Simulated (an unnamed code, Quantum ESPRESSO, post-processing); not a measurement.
Entries from a set of simulations; values are calculated unless marked as measured.

```xyz
16
Lattice="3.557 0.000 0.000 1.778 3.080 0.000 0.000 0.000 46.465" Properties=species:S:1:pos:R:3 pbc="T T T" subject="Ballistic transmission: Pb(111) with two reversed steps (an extrinsic fault)" method="plane-wave DFT, PBE, GBRV ultrasoft pseudopotentials (and 3 further levels or steps)" program="Quantum ESPRESSO 7.5, the unnamed code and post-processing" settings_of_one_run="cutoff 40 Ry, smearing, Marzari-Vanderbilt smearing, smearing width 0.01 Ry, SCF threshold 1.00e-7 Ry, gbrv-pbe-1.5 potentials, 8×8×1 k-mesh, mpi ranks 4, pools 4, omp threads 1" notes="The mean rests on 10 distinct points, the heaviest weighing 0.19, and the mesh was not tested, so even the second digit is unsure. The geometry is as built, not relaxed, and the leads are short. Spin-orbit coupling is left out; depending on the atoms that carry the levels of interest, it can split and shift them by tenths of an eV to an eV or more." conductance_from_t_at_the_fermi_level_a_cell="1.03 G₀" conductance_per_area="727 S/μm²" lead_channels_per_spin="1.14" the_same_conductance_by_dft="1.11 G₀"
Pb    0.000    0.000    0.000
Pb    1.778    1.027    2.904
Pb    3.557    2.053    5.808
Pb    0.000    0.000    8.712
Pb    1.778    1.027   11.616
Pb    3.557    2.053   14.520
Pb    1.778    1.027   17.424
Pb    0.000    0.000   20.329
Pb    1.778    1.027   23.233
Pb    3.557    2.053   26.137
Pb    0.000    0.000   29.041
Pb    1.778    1.027   31.945
Pb    3.557    2.053   34.849
Pb    0.000    0.000   37.753
Pb    1.778    1.027   40.657
Pb    3.557    2.053   43.561
```

Wall times in the study that this comes from, which may hold more runs than are used here (PBE, Pb, 16 atoms), on shared hosts:

| program | run | k-mesh | cutoff | hardware | wall time |
| --- | --- | --- | --- | --- | --- |
| unnamed code | SCF and transmission | 8×8×1 | 420 eV | 4 threads of Arm Neoverse V2 | 19 s |

Each time is that of one step. Some steps read the files of earlier runs, which need not all be listed here.

[Logs are printed without paths, hosts, clocks, repeated set-up lines and the standing remarks that a program may print on its own settings, such as how far it seeks lower states.]

[Hosts, paths, dates, database ids (printed as entryN), source tags and the programs' standing remarks are cut or masked in the printed files.]

[Maps of the electrostatic potential energy from the unnamed code leave out the sawtooth potential of an applied field or a dipole correction, so their vacuum need not be flat; planar profiles and work functions include it.]
